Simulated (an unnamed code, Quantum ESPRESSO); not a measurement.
# Au: work function by face, part 4 of 6

Wanted: work functions of Au face by face, under two functionals.

Quantum ESPRESSO 7.5; plane-wave DFT, PBE, GBRV ultrasoft pseudopotentials; geometry and cross-check by the unnamed code with PAW datasets.

So far. Step 7 (Geometry from the unnamed code of (100)): The relaxation lowers the energy by 14 meV an atom. Held were the atoms numbered 3; the forces quoted are those on the free ones. Step 11 (Potential by pp.x of (100)): On (100) the work function under LDA lies +0.42 eV from PBE's.

### 12. Geometry from the unnamed code of (110)

Level of this step: plane-wave DFT, PBE, unnamed-code PAW (unnamed code).

System of this step: Au(110), 7 layers. The cell holds 7 atoms: 7 Au. Cell: a = 4.080 Å, b = 2.885 Å, c = 24.655 Å, α = 90.0°, β = 90.0°, γ = 90.0°. It derives from Au. Vacuum lies along c.

Contents of input.yaml:

```yaml
crystal:
  lattice:
    - [4.08, 0.0, 0.0]
    - [0.0, 2.8849956672, 0.0]
    - [0.0, 0.0, 24.6549870017]
  atoms:
    - { symbol: Au, position: [0.0, 0.0, 0.3244779646] }
    - { symbol: Au, position: [0.5, 0.5, 0.3829853097] }
    - { symbol: Au, position: [0.0, 0.0, 0.4414926549] }
    - { symbol: Au, position: [0.5, 0.5, 0.5] }
    - { symbol: Au, position: [0.0, 0.0, 0.5585073451] }
    - { symbol: Au, position: [0.5, 0.5, 0.6170146903] }
    - { symbol: Au, position: [0.0, 0.0, 0.6755220354] }
kpoints:
  mp_grid: { grid: [8, 10, 1] }
hamiltonian:
  xc: pbe
scf:
  occupations: { method: fermi_dirac, width: 0.1 }
  convergence: { dr2_threshold: 1.0e-08 }
efield:
  axis: 3
  dipole_correction: true
  ramp_position: 0.97
  ramp_width: 0.04
relax:
  f_tol: 0.01
  constraints: [{ sites: [2, 3, 4] }]
output:
  write_potential: true
  write_density: true
  volumetric_format: npy
```

Run with:

```console
> dft run input.yaml --threads 4 --pin off --max-ram 8192MiB --backend cpu --events-out ev --progress --plain --runs-dir out
```

Numbers of over 12 decimals in the logs are rounded to 6 here.

Output:

```text
[...]
Crystal: 7 atoms, lattice volume = 290.208 Å³
Basis set: ecut = 420 eV, 5663 PW (Γ), exchange–correlation on 60×40×360 points (8 copies of the dense FFT grid, shifted against one another)
Bands: 80, of which v1, the nominal top of the filled ones, is band 67 counted from 1 (66 counted from 0)
Symmetry: 4 space group operations
k-points: 30 of 80
[...]
SCF iter   1: F=—  HF=-92043.867627 eV  |F-HF|=—  |Δ(HF+E_count)|=         —  Δρ=2.99e-3  dr2=4.26e-1  ethr=1.77e-3  p=-0.000 e·Å  D=-1.53e-4 V/Å  ΔV_dip=0.00 eV  dr2_dipole=4.88e-6  V_vac-E_F(+/−)=4.55/4.54 eV  ⟨swp⟩=7.7  Hψ=9914  notcnv=0  defer=50
[...]
SCF iter   8: F=-92043.852652 eV  HF=-92043.852652 eV  |F-HF|=1.41e-8  |Δ(HF+E_count)|=   1.40e-7  Δρ=9.88e-7  dr2=2.84e-9  ethr=7.52e-12  p=0.000 e·Å  D=2.29e-6 V/Å  ΔV_dip=-0.00 eV  dr2_dipole=4.10e-12  V_vac-E_F(+/−)=4.97/4.97 eV  ⟨swp⟩=10.1  Hψ=16596  notcnv=0
SCF 1 converged in 8 iterations: F = -92043.852652 eV  dr2 = 2.84e-9
[...]
relax step   1: F+E_penalty+E_count = -92043.85265224 eV  Δ(F+E_penalty+E_count) = +0.000e0 eV  max|allowed force component| = 6.532e-1 eV/Å  Δτ_max = 0.0000 Å  (8 SCF iters, accepted)
[...]
SCF iter   8: F=-92043.955140 eV  HF=-92043.955140 eV  |F-HF|=8.31e-9  |Δ(HF+E_count)|=   1.36e-7  Δρ=1.54e-6  dr2=7.27e-9  ethr=7.52e-12  p=-0.000 e·Å  D=-1.49e-6 V/Å  ΔV_dip=0.00 eV  dr2_dipole=1.98e-12  V_vac-E_F(+/−)=4.97/4.97 eV  ⟨swp⟩=10.6  Hψ=17185  notcnv=0
SCF 2 converged in 8 iterations: F = -92043.955140 eV  dr2 = 7.27e-9
[...]
relax step   2: F+E_penalty+E_count = -92043.95514049 eV  Δ(F+E_penalty+E_count) = -1.025e-1 eV  max|allowed force component| = 6.975e-2 eV/Å  Δτ_max = 0.1953 Å  (8 SCF iters, accepted)
SCF iter   1: F=—  HF=-92043.957414 eV  |F-HF|=—  |Δ(HF+E_count)|=         —  Δρ=8.94e-4  dr2=2.07e-3  ethr=1.52e-5  p=-0.000 e·Å  D=-2.44e-6 V/Å  ΔV_dip=0.00 eV  dr2_dipole=2.55e-10  V_vac-E_F(+/−)=4.96/4.96 eV  ⟨swp⟩=3.2  Hψ=5704  notcnv=0  defer=110
[...]
SCF iter   7: F=-92043.957025 eV  HF=-92043.957025 eV  |F-HF|=6.17e-9  |Δ(HF+E_count)|=   1.78e-8  Δρ=7.48e-7  dr2=1.53e-9  ethr=7.52e-12  p=-0.000 e·Å  D=-1.98e-6 V/Å  ΔV_dip=0.00 eV  dr2_dipole=2.81e-14  V_vac-E_F(+/−)=4.96/4.96 eV  ⟨swp⟩=10.4  Hψ=16855  notcnv=0
SCF 3 converged in 7 iterations: F = -92043.957025 eV  dr2 = 1.53e-9
relax step   3: F+E_penalty+E_count = -92043.95702529 eV  Δ(F+E_penalty+E_count) = -1.885e-3 eV  max|allowed force component| = 2.371e-3 eV/Å  Δτ_max = 0.0261 Å  (7 SCF iters, accepted)
[...]
SCF converged after 7 iterations
Free energy (F): -92043.957025 eV
[...]
Internal energy: -92043.874902 eV  (E = F + TS)
E sigma→0 (E₀):  -92043.915964 eV
Entropy (-TS):   -0.082123 eV (-11.732 meV/atom)
Fermi energy:    5.501787 eV
Dipole field:    D = -0.000002 V/Å  (p = -0.000003 e·Å, saw-weighted, corrected)
Work function:   Φ+ = 4.9616 eV   Φ− = 4.9616 eV
[...]
--- Forces (eV/Å), atoms counted from 1 ---
  atom   1  Au    -0.00000000    -0.00000000     0.00018623
  atom   2  Au     0.00000000    -0.00000000    -0.00237082
  atom   3  Au     0.00000000     0.00000000    -0.37323116
  atom   4  Au     0.00000000    -0.00000000    -0.00000010
  atom   5  Au    -0.00000000    -0.00000000     0.37323120
  atom   6  Au    -0.00000000    -0.00000000     0.00237083
  atom   7  Au     0.00000000     0.00000000    -0.00018605
  max |Σ_I F_I| component: 1.36e-7 eV/Å
--- Band table (eV; the first three rows and the last of 30) ---
  k-point 0: bands = [... 63 lower, 3.5270, 3.8295, 3.9295, 4.2216, 5.5952, 7.6676, 7.8306, 9.5185, ... 9 higher]
  k-point 1: bands = [... 63 lower, 3.5931, 3.6417, 3.9196, 4.3318, 5.8308, 8.0585, 8.3224, 9.7283, ... 9 higher]
  k-point 2: bands = [... 63 lower, 3.4576, 3.8477, 3.8842, 4.6461, 6.4545, 8.6567, 9.8149, 10.1301, ... 9 higher]
  k-point 29: bands = [... 63 lower, 5.6428, 5.7979, 7.4625, 7.6645, 8.6151, 8.7205, 8.8250, 8.9287, ... 9 higher]
--- Relaxed structure (3 steps of the walk, 3 accepted, 0 SCFs on fresh bases) ---
  F+E_penalty+E_count = -92043.95702529 eV   max|allowed force component| = 2.371e-3 eV/Å
  atoms:
    - { symbol: Au, position: [1.0898140034887401e-18, 0, 0.321229] }
    - { symbol: Au, position: [0.500000, 0.5, 0.376124] }
    - { symbol: Au, position: [0.0, 0.0, 0.441493] }
    - { symbol: Au, position: [0.500000, 0.5, 0.5] }
    - { symbol: Au, position: [0.0, 0.0, 0.5585073451] }
    - { symbol: Au, position: [0.500000, 0.5, 0.623876] }
    - { symbol: Au, position: [-1.0898125748335569e-18, 0, 0.678771] }
```

The job ended after 28 s (4 threads of Intel Xeon 6975P-C (Granite Rapids), shared host; peak memory 1.1 GiB; 1.8 min of CPU time).

Relaxation path:

```
step  energy less that of the first step (eV)  largest force component (eV/Å)
   1                                   0.0000                          0.6532
   2                                  -0.1025                          0.0698
   3                                  -0.1044                          0.0024
```

The atoms that moved most (Å):

```
atom     dx     dy      dz  length
 Au2  0.000  0.000  -0.169   0.169
 Au6  0.000  0.000   0.169   0.169
 Au1  0.000  0.000  -0.080   0.080
 Au7  0.000  0.000   0.080   0.080
```

The relaxation lowers the energy by 15 meV an atom. Held were the atoms numbered 3, 4 and 5; the forces quoted are those on the free ones.

This step gave:

* free energy: -92043.9570 eV
* energy at zero smearing: -92043.9160 eV
* smearing term TS: 0.08212 eV
* Fermi energy: 5.502 eV
* symmetry operations: 4
* work function of the upper face: 4.962 eV
* work function of the lower face: 4.962 eV
* dipole along the normal: -2.87e-6 e·Å

[end of part 4 of 6]

[Logs are printed without paths, hosts, clocks, repeated set-up lines and the standing remarks that a program may print on its own settings, such as how far it seeks lower states.]

[Hosts, paths, dates, database ids (printed as entryN), source tags and the programs' standing remarks are cut or masked in the printed files.]

[Maps of the electrostatic potential energy from the unnamed code leave out the sawtooth potential of an applied field or a dipole correction, so their vacuum need not be flat; planar profiles and work functions include it.]
